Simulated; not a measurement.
# Stanene monolayer in a perpendicular field, part 2 of 3

Aim: how the stanene monolayer screens a field along its normal, and what the field does to its bands. A positive field points along +c.

Plane-wave DFT, r2SCAN-D4, built-in PAW (the session's first sound run).

So far. Step 2 (Relaxing the slab): The lattice constant a goes from 4.670 to 4.612 Å.

## (3) Atoms held, field 0

A sawtooth potential applies the field, turning back in the middle of the vacuum. With the dipole correction the typed value is the field outside the slab. The induced dipole is small, so the SCF threshold is tight.

The cell differs from the one that the last finished run ended in (c 25.500 → 18.820 Å).

Contents of input.yaml:

```yaml
crystal:
  lattice:
    - [4.6117339235, 0.0, 0.0]
    - [-2.3058669618, 3.9938787333, 0.0]
    - [0.0, 0.0, 18.8201168371]
  atoms:
    - { symbol: Sn, position: [0.6666666667, 0.3333333333, 0.4782116964] }
    - { symbol: Sn, position: [0.3333333333, 0.6666666667, 0.5217883036] }
kpoints:
  mp_grid: { grid: [12, 12, 1] }
  band_path:
    path: [[0, 0, 0], [0.5, 0, 0], [0.33333333, 0.33333333, 0], [0, 0, 0]]
    npoints: 16
hamiltonian:
  xc: r2scan
  dispersion: d4
scf:
  occupations: { method: fermi_dirac, width: 0.05 }
  convergence: { dr2_threshold: 1.0e-10 }
efield:
  axis: 3
  dipole_correction: true
  ramp_position: 0.97
  ramp_width: 0.06
  amplitude: 0
output:
  dos: { projected: true, e_range: [-6, 5] }
  bader: true
  write_potential: true
  write_density: true
  volumetric_format: npy
  elf: true
```

Started as:

```console
> dft run input.yaml --threads 4 --pin off --max-ram 6144MiB --backend cpu --events-out ev --progress --plain --runs-dir out
```

Numbers of over 12 decimals in the logs are rounded to 6 here.

Output:

```text
[...]
Crystal: 2 atoms, lattice volume = 346.642 Å³
Basis set: ecut = 500 eV, 8823 PW (Γ), exchange–correlation on 144×144×576 points (64 copies of the dense FFT grid, shifted against one another)
Bands: 18, of which v1, the nominal top of the filled ones, is band 14 counted from 1 (13 counted from 0)
Symmetry: 6 space group operations
k-points: 19 of 144 (time reversal used)
[...]
SCF iter   1: F=—  HF=-12076.315769 eV  |F-HF|=—  |Δ(HF+E_count)|=         —  Δρ=1.93e-3  dr2=9.33e-3  dr2_τ=4.25e-3  ethr=1.77e-3  p=0.000 e·Å  D=3.47e-14 V/Å  ΔV_dip=-0.00 eV  dr2_dipole=2.25e-11  V_vac-E_F(+/−)=4.58/4.58 eV  ⟨swp⟩=7.6  Hψ=2069  notcnv=0
efield: sawtooth ramp at fractional position 0.9700 (set: `efield.ramp_position`, or a place that a band, a saddle search or an elastic batch's reference lends), width 0.0600; the density the first Hamiltonian is built on has a dipole p = 0.000 e·Å; the dipole correction subtracts the counter field D = 3.47e-14 V/Å, which shifts the + side's vacuum level by -0.00 eV against the − side's; the planar-averaged density in the ramp window peaks in size at 6.0e-6 e/Å³
[...]
SCF iter   2: F=—  HF=-12076.328457 eV  |F-HF|=—  |Δ(HF+E_count)|=   1.27e-2  Δρ=7.12e-4  dr2=2.73e-3  dr2_τ=3.56e-5  ethr=3.33e-5  p=0.000 e·Å  D=8.67e-6 V/Å  ΔV_dip=-0.00 eV  dr2_dipole=3.36e-10  V_vac-E_F(+/−)=4.37/4.37 eV  ⟨swp⟩=3.1  Hψ=873  notcnv=0
[...]
SCF iter   9: F=-12076.327251 eV  HF=-12076.327251 eV  |F-HF|=1.06e-10  |Δ(HF+E_count)|=  6.44e-10  Δρ=6.41e-8  dr2=3.65e-11  dr2_τ=2.29e-13  ethr=1.00e-12  p=-0.000 e·Å  D=-3.42e-7 V/Å  ΔV_dip=0.00 eV  dr2_dipole=4.88e-12  V_vac-E_F(+/−)=4.41/4.41 eV  ⟨swp⟩=5.0  Hψ=1036  notcnv=0
SCF 1 converged in 9 iterations: F = -12076.327251 eV  dr2 = 3.65e-11
[...]
NSCF: frozen V_eff on 49 k-points
efield: sawtooth ramp at fractional position 0.9700 (kept from the solve that this one continues, or follows in the run), width 0.0600; the density the first Hamiltonian is built on has a dipole p = -0.000 e·Å; the dipole correction subtracts the counter field D = -3.42e-7 V/Å, which shifts the + side's vacuum level by +0.00 eV against the − side's; the planar-averaged density in the ramp window peaks in size at 3.2e-9 e/Å³
[...]
SCF converged after 9 iterations
Free energy (F): -12076.327251 eV
[...]
Internal energy: -12076.325272 eV  (E = F + TS)
E sigma→0 (E₀):  -12076.326261 eV
Entropy (-TS):   -0.001979 eV (-0.989 meV/atom)
Fermi energy:    -2.076520 eV
Dipole field:    D = 0.000002 V/Å  (p = 0.000004 e·Å, saw-weighted, corrected)
Work function:   Φ+ = 4.4115 eV   Φ− = 4.4115 eV
Levels:          The Fermi level and band energies are counted from a zero that moves with the ramp; work functions are not
[...]
--- Band table (eV; the first three rows and the last of 19) ---
  k-point 0: bands = [... 10 lower, -11.9326, -5.2498, -2.3889, -2.3889, -1.4792, 0.2641, 1.4317, 1.4317]
  k-point 1: bands = [... 10 lower, -11.8675, -5.3233, -3.0852, -2.5275, -0.7548, 0.2609, 1.3718, 1.6723]
  k-point 2: bands = [... 10 lower, -11.6737, -5.6972, -3.7113, -2.8484, -0.2118, 0.2281, 1.6445, 2.2799]
  k-point 18: bands = [... 10 lower, -9.3300, -9.3300, -5.1192, -2.0767, -2.0767, 2.0179, 3.4051, 3.4051]
--- Bader charges: 2 sites ---
  site symbol  charge [e]  shift [e]
     0     Sn      0.0000     0.0000
     1     Sn      0.0000     0.0000
  estimated error of the sums over rays = 1.7e-4 e
```

Wall time 31 s (4 threads of Arm Neoverse N1, shared host); peak memory 1.2 GiB; 2 min of CPU time.

Numbers from this step:

* energy at zero smearing: -12076.3263 eV
* work function, upper face: 4.411 eV
* dipole along the normal: 3.67e-6 e·Å

Running mean over a fixed 2.7 Å (it still follows the layers) of the planar mean; the ramp of the sawtooth is left out. Electron's electrostatic potential energy less the Fermi level against z:

z (Å), electron's electrostatic potential energy less the Fermi level (eV) and a bar from the least value:
```
     2.88       4.41 ##############################
     3.27       4.41 ##############################
     3.53       4.41 ##############################
     3.92       4.41 ##############################
     4.31       4.41 ##############################
     4.71       4.41 ##############################
     4.97       4.41 ##############################
     5.36       4.40 ##############################
     5.75       4.37 ##############################
     6.01       4.34 ##############################
     6.40       4.20 #############################
     6.80       3.84 ###########################
     7.06       3.39 #########################
     7.45       2.58 #####################
     7.84       1.59 ################
     8.23       0.38 ##########
     8.50      -0.30 #######
     8.89      -1.08 ###
     9.28      -1.61 
     9.54      -1.61 
     9.93      -1.08 ###
    10.32      -0.30 #######
    10.59       0.38 ##########
    10.98       1.59 ################
    11.37       2.58 #####################
    11.76       3.39 #########################
    12.02       3.84 ###########################
    12.42       4.20 #############################
    12.81       4.34 ##############################
    13.07       4.37 ##############################
    13.46       4.40 ##############################
    13.85       4.41 ##############################
    14.12       4.41 ##############################
    14.51       4.41 ##############################
    14.90       4.41 ##############################
    15.29       4.41 ##############################
    15.55       4.41 ##############################
    15.94       4.41 ##############################
```

The density of states has structure finer than the step of the table below, so its rows give means over 0.2 eV, whole bins alone (the curve runs from -6 to 1.99 eV). Peaks (eV: height): -1.70: 9.14, -1.26: 2.72, 0.67: 2.44.

Table of density of states by energy, zero at the Fermi level; means over each step:

```csv
energy (eV),density of states (states/eV a cell)
-5.8,0.620
-5.6,0.547
-5.4,0.489
-5.2,0.461
-5.0,0.433
-4.8,0.395
-4.6,0.371
-4.4,0.354
-4.2,0.342
-4.0,0.343
-3.8,0.326
-3.6,0.346
-3.4,0.417
-3.2,0.343
-3.0,0.324
-2.8,0.646
-2.6,0.730
-2.4,0.775
-2.2,0.846
-2.0,1.05
-1.8,2.03
-1.6,2.96
-1.4,2.18
-1.2,2.44
-1.0,2.32
-0.8,1.63
-0.6,1.18
-0.4,0.703
-0.2,0.172
0.0,0.0455
0.2,0.182
0.4,0.503
0.6,1.29
0.8,1.50
1.0,1.11
1.2,1.01
1.4,0.996
1.6,1.03
1.8,1.44
```

Projected DOS per atom over height of the atomic layer and energy from the Fermi level. Layers: Sn Sn from below.

Ten even steps from '0' (0.04 states/eV) to '9' (1.16 states/eV), each cell a mean:
```
66
33
44
66
11
00
22
66
99
99
99
33
22
11
11
11
11
11
11
11
11
22
```
Columns: height of the atomic layer (Å) from 9 to 9.82; rows upwards: energy from the Fermi level (eV) from -5.96 to 1.96.

Electronic bands along the path, in eV, zero at the Fermi level:

```csv
point,band 11,band 12,band 13,band 14,band 15,band 16,band 17,band 18
Γ,-9.86,-3.17,-0.31,-0.31,0.60,2.34,3.51,3.51
halfway,-9.28,-4.40,-1.72,-1.13,1.67,2.24,4.29,5.09
M,-8.13,-6.48,-1.67,-1.02,0.66,1.76,5.09,5.97
halfway,-7.91,-6.63,-2.53,-0.63,0.53,3.13,4.57,5.68
K,-7.25,-7.25,-3.04,0.00,0.00,4.09,5.48,5.48
halfway,-9.09,-4.76,-1.70,-1.56,1.80,3.02,3.70,4.94
Γ,-9.86,-3.17,-0.31,-0.31,0.60,2.34,3.51,3.51
```

The electronic bands as a text plot (rows in eV, shown from -8.0 to 3.5 only):

```
    3.3 |******                    **              *   **********
    2.8 |                         *                 ***
    2.3 |*************          **                     **********
    1.8 |    *******  **********                    ***   ***
    1.4 |   *       ****                        ****         **
    0.9 | **            ********             ***               *
    0.4 |*                      ********  ***                   *
   -0.1 |*                             *****                    *
   -0.6 | ******                 ******     ***           ******
   -1.0 |   *   *****    ********              ****    ***  ***
   -1.5 |    ******************                    *********
   -2.0 |                      ***               ***
   -2.5 |                         ***          **
   -3.0 |**                          **********                **
   -3.4 |  *****                                          *****
   -3.9 |       ***                                    ***
   -4.4 |          *                                  *
   -4.9 |           **                              **
   -5.4 |             **                         ***
   -5.8 |               **                      *
   -6.3 |                 ********           ***
   -6.8 |                         *****   ***
   -7.3 |                              *****
   -7.8 |                         *****     ***
         Γ                   M           K                      Γ
```

Electrostatic potential energy in the ca plane at fractional y = 0.333, with atoms of Sn within 0.2 Å of it. With pseudopotentials it is smooth inside the atoms' cores, unlike the true potential.

Values in units of 1e0 eV, 6 rows by 16 columns, each cell a mean:
```
 2.3  2.3  2.3  2.3  2.3  2.2  0.3 -7.5 -4.1  1.6  2.3  2.3  2.3  2.3  2.3  2.3
 2.3  2.3  2.3  2.3  2.3  2.1 -3.2 -3.6 -7.1  1.3  2.3  2.3  2.3  2.3  2.3  2.3
 2.3  2.3  2.3  2.3  2.3  2.1 -2.5 -6.1 -7.3  1.4  2.3  2.3  2.3  2.3  2.3  2.3
 2.3  2.3  2.3  2.3  2.3  2.2  1.0 -4.9 -2.6  1.6  2.3  2.3  2.3  2.3  2.3  2.3
 2.3  2.3  2.3  2.3  2.3  2.3  2.1  0.1 -2.3  1.0  2.2  2.3  2.3  2.3  2.3  2.3
 2.3  2.3  2.3  2.3  2.3  2.3  1.9 -0.1 -1.9  1.1  2.2  2.3  2.3  2.3  2.3  2.3
```
Columns run along c (18.8 Å; values clipped at the 3rd and 97th percentile), rows up along a (4.6 Å). Atoms in or near the plane, at fractional coordinates: Sn at (0.48, 0.67).

Valence density in the ca plane at fractional y = 0.333, with atoms of Sn within 0.2 Å of it. It is the smooth field of the valence electrons, not physical close to the nuclei.

Ten steps, logarithmic in the rise over the least value, from '0' (0 e/Å³) to '9' (12 e/Å³), each cell a mean:
```
00000000000000000001222110000000000000000000
00000000000000000013564210000000000000000000
00000000000000000025897310000000000000000000
00000000000000000125997410000000000000000000
00000000000000000014675210000000000000000000
00000000000000000012232210000000000000000000
00000000000000000001122110000000000000000000
00000000000000000000111110000000000000000000
00000000000000000000111110000000000000000000
00000000000000000000111110000000000000000000
```
Columns run along c (18.8 Å), rows up along a (4.6 Å). Atoms in or near the plane, at fractional coordinates: Sn at (0.48, 0.67).

ELF in the ca plane at fractional y = 0.333, with atoms of Sn within 0.2 Å of it. It is the smooth field of the valence electrons, not physical close to the nuclei.

Ten even steps from '0' (0.00) to '9' (0.61), each cell a mean:
```
00000000000000014788777876420000000000000000
00000000000000137986434564210000000000000000
00000000000000158974102443210000000000000000
00000000000000258974002443210000000000000000
00000000000000147985324454210000000000000000
00000000000000025898666776310000000000000000
00000000000000002467888887531000000000000000
00000000000000000123566788641000000000000000
00000000000000000013456678641000000000000000
00000000000000001356788887531000000000000000
```
Columns run along c (18.8 Å), rows up along a (4.6 Å). Atoms in or near the plane, at fractional coordinates: Sn at (0.48, 0.67).

The work function of the upper face is 4.41 eV.

## (4) Single point, field 0.05 V/Å

input.yaml, as its differences from that of step 3:

```diff
@@ -24,6 +24,4 @@
   ramp_width: 0.06
-  amplitude: 0
+  amplitude: 0.05
 output:
-  dos: { projected: true, e_range: [-6, 5] }
-  bader: true
   write_potential: true
@@ -31,2 +29 @@
   volumetric_format: npy
-  elf: true
```

Output:

```text
[...]
Crystal: 2 atoms, lattice volume = 346.642 Å³
Basis set: ecut = 500 eV, 8823 PW (Γ), exchange–correlation on 144×144×576 points (64 copies of the dense FFT grid, shifted against one another)
Bands: 18, of which v1, the nominal top of the filled ones, is band 14 counted from 1 (13 counted from 0)
Symmetry: 6 space group operations
k-points: 19 of 144 (time reversal used)
[...]
--- Band table (eV; the first three rows and the last of 19) ---
  k-point 0: bands = [... 10 lower, -11.9328, -5.2500, -2.3891, -2.3891, -1.4795, 0.2630, 1.4315, 1.4315]
  k-point 1: bands = [... 10 lower, -11.8677, -5.3235, -3.0854, -2.5277, -0.7551, 0.2600, 1.3714, 1.6721]
  k-point 2: bands = [... 10 lower, -11.6739, -5.6974, -3.7116, -2.8486, -0.2121, 0.2275, 1.6432, 2.2797]
  k-point 18: bands = [... 10 lower, -9.3307, -9.3298, -5.1194, -2.0803, -2.0735, 2.0174, 3.4036, 3.4059]
[key lines of the parts left out:]
SCF converged after 9 iterations
Free energy (F): -12076.327735 eV
Fermi energy:    -2.076733 eV
Dipole field:    D = 0.010103 V/Å  (p = 0.019354 e·Å, saw-weighted, corrected)
```

It took 25 s on 4 threads; peak memory 1.2 GiB.

The dipole is 0.0194 e·Å.

## (5) Atoms held, field -0.05 V/Å

input.yaml, as its differences from that of step 4:

```diff
@@ -24,3 +24,3 @@
   ramp_width: 0.06
-  amplitude: 0.05
+  amplitude: -0.05
 output:
```

Output:

```text
[...]
Crystal: 2 atoms, lattice volume = 346.642 Å³
Basis set: ecut = 500 eV, 8823 PW (Γ), exchange–correlation on 144×144×576 points (64 copies of the dense FFT grid, shifted against one another)
Bands: 18, of which v1, the nominal top of the filled ones, is band 14 counted from 1 (13 counted from 0)
Symmetry: 6 space group operations
k-points: 19 of 144 (time reversal used)
[...]
--- Band table (eV; the first three rows and the last of 19) ---
  k-point 0: bands = [... 10 lower, -11.9328, -5.2500, -2.3891, -2.3891, -1.4795, 0.2630, 1.4315, 1.4315]
  k-point 1: bands = [... 10 lower, -11.8677, -5.3235, -3.0854, -2.5277, -0.7551, 0.2600, 1.3714, 1.6721]
  k-point 2: bands = [... 10 lower, -11.6739, -5.6974, -3.7116, -2.8486, -0.2121, 0.2275, 1.6432, 2.2797]
  k-point 18: bands = [... 10 lower, -9.3307, -9.3298, -5.1194, -2.0803, -2.0735, 2.0174, 3.4036, 3.4059]
[key lines of the parts left out:]
SCF converged after 9 iterations
Free energy (F): -12076.327735 eV
Fermi energy:    -2.076733 eV
Dipole field:    D = -0.010103 V/Å  (p = -0.019354 e·Å, saw-weighted, corrected)
```

Wall time 25 s (4 threads); peak memory 1.2 GiB.

The dipole is -0.0194 e·Å.

## (6) Single point, field 0.1 V/Å

input.yaml, as its differences from that of step 5:

```diff
@@ -24,3 +24,3 @@
   ramp_width: 0.06
-  amplitude: -0.05
+  amplitude: 0.1
 output:
```

Output:

```text
[...]
Crystal: 2 atoms, lattice volume = 346.642 Å³
Basis set: ecut = 500 eV, 8823 PW (Γ), exchange–correlation on 144×144×576 points (64 copies of the dense FFT grid, shifted against one another)
Bands: 18, of which v1, the nominal top of the filled ones, is band 14 counted from 1 (13 counted from 0)
Symmetry: 6 space group operations
k-points: 19 of 144 (time reversal used)
[...]
--- Band table (eV; the first three rows and the last of 19) ---
  k-point 0: bands = [... 10 lower, -11.9334, -5.2506, -2.3897, -2.3897, -1.4803, 0.2596, 1.4308, 1.4308]
  k-point 1: bands = [... 10 lower, -11.8684, -5.3242, -3.0861, -2.5283, -0.7559, 0.2570, 1.3700, 1.6715]
  k-point 2: bands = [... 10 lower, -11.6746, -5.6980, -3.7123, -2.8493, -0.2130, 0.2255, 1.6388, 2.2790]
  k-point 18: bands = [... 10 lower, -9.3317, -9.3300, -5.1201, -2.0844, -2.0708, 2.0159, 3.4013, 3.4060]
[key lines of the parts left out:]
SCF converged after 9 iterations
Free energy (F): -12076.329186 eV
Fermi energy:    -2.077374 eV
Dipole field:    D = 0.020208 V/Å  (p = 0.038713 e·Å, saw-weighted, corrected)
```

Wall time 25 s (4 threads); peak memory 1.2 GiB; 96 s of CPU time.

The dipole is 0.0387 e·Å.

## (7) Single point, field 0.2 V/Å

input.yaml, as its differences from that of step 6:

```diff
@@ -24,3 +24,3 @@
   ramp_width: 0.06
-  amplitude: 0.1
+  amplitude: 0.2
 output:
```

Output:

```text
[...]
Crystal: 2 atoms, lattice volume = 346.642 Å³
Basis set: ecut = 500 eV, 8823 PW (Γ), exchange–correlation on 144×144×576 points (64 copies of the dense FFT grid, shifted against one another)
Bands: 18, of which v1, the nominal top of the filled ones, is band 14 counted from 1 (13 counted from 0)
Symmetry: 6 space group operations
k-points: 19 of 144 (time reversal used)
[...]
--- Band table (eV; the first three rows and the last of 19) ---
  k-point 0: bands = [... 10 lower, -11.9360, -5.2533, -2.3924, -2.3924, -1.4835, 0.2454, 1.4282, 1.4282]
  k-point 1: bands = [... 10 lower, -11.8709, -5.3268, -3.0888, -2.5310, -0.7592, 0.2446, 1.3636, 1.6689]
  k-point 2: bands = [... 10 lower, -11.6772, -5.7006, -3.7150, -2.8519, -0.2165, 0.2175, 1.6145, 2.0299]
  k-point 18: bands = [... 10 lower, -9.3351, -9.3318, -5.1226, -2.0937, -2.0666, 2.0097, 3.3944, 3.4041]
[key lines of the parts left out:]
SCF converged after 9 iterations
Free energy (F): -12076.334994 eV
Fermi energy:    -2.079947 eV
Dipole field:    D = 0.040434 V/Å  (p = 0.077458 e·Å, saw-weighted, corrected)
```

Elapsed: 25 s, on 4 threads; peak memory 1.2 GiB.

The dipole is 0.0775 e·Å.

## (8) Atoms held, field 0.3 V/Å

input.yaml, as its differences from that of step 7:

```diff
@@ -24,4 +24,6 @@
   ramp_width: 0.06
-  amplitude: 0.2
+  amplitude: 0.3
 output:
+  dos: { projected: true, e_range: [-6, 5] }
+  bader: true
   write_potential: true
@@ -29 +31,2 @@
   volumetric_format: npy
+  elf: true
```

Output:

```text
[...]
Crystal: 2 atoms, lattice volume = 346.642 Å³
Basis set: ecut = 500 eV, 8823 PW (Γ), exchange–correlation on 144×144×576 points (64 copies of the dense FFT grid, shifted against one another)
Bands: 18, of which v1, the nominal top of the filled ones, is band 14 counted from 1 (13 counted from 0)
Symmetry: 6 space group operations
k-points: 19 of 144 (time reversal used)
[...]
k-point 1: bands = [... 10 lower, -11.8753, -5.3311, -3.0935, -2.5354, -0.7648, 0.2220, 1.3311, 1.4631]
  k-point 2: bands = [... 10 lower, -11.6815, -5.7049, -3.7197, -2.8563, -0.2226, 0.2031, 1.4971, 1.7465]
  k-point 18: bands = [... 10 lower, -9.3403, -9.3353, -5.1270, -2.1048, -2.0641, 1.9993, 3.3834, 3.3988]
--- Bader charges: 2 sites ---
  site symbol  charge [e]  shift [e]
     0     Sn     -0.0270     0.0000
     1     Sn      0.0270     0.0000
  estimated error of the sums over rays = 1.6e-4 e
[key lines of the parts left out:]
SCF converged after 10 iterations
Free energy (F): -12076.344679 eV
Fermi energy:    -2.084246 eV
Dipole field:    D = 0.060690 V/Å  (p = 0.116263 e·Å, saw-weighted, corrected)
```

Wall time 32 s (4 threads); peak memory 1.2 GiB.

The dipole is 0.116 e·Å, and the gap 0.041 eV.

(Part 2 of 3 ends here.)

[Logs are printed without paths, hosts, clocks, repeated set-up lines and the standing remarks that a program may print on its own settings, such as how far it seeks lower states.]

[Hosts, paths, dates, database ids (printed as entryN), source tags and the programs' standing remarks are cut or masked in the printed files.]

[Maps of the electrostatic potential energy from the program leave out the sawtooth potential of an applied field or a dipole correction, so their vacuum need not be flat; planar profiles and work functions include it.]
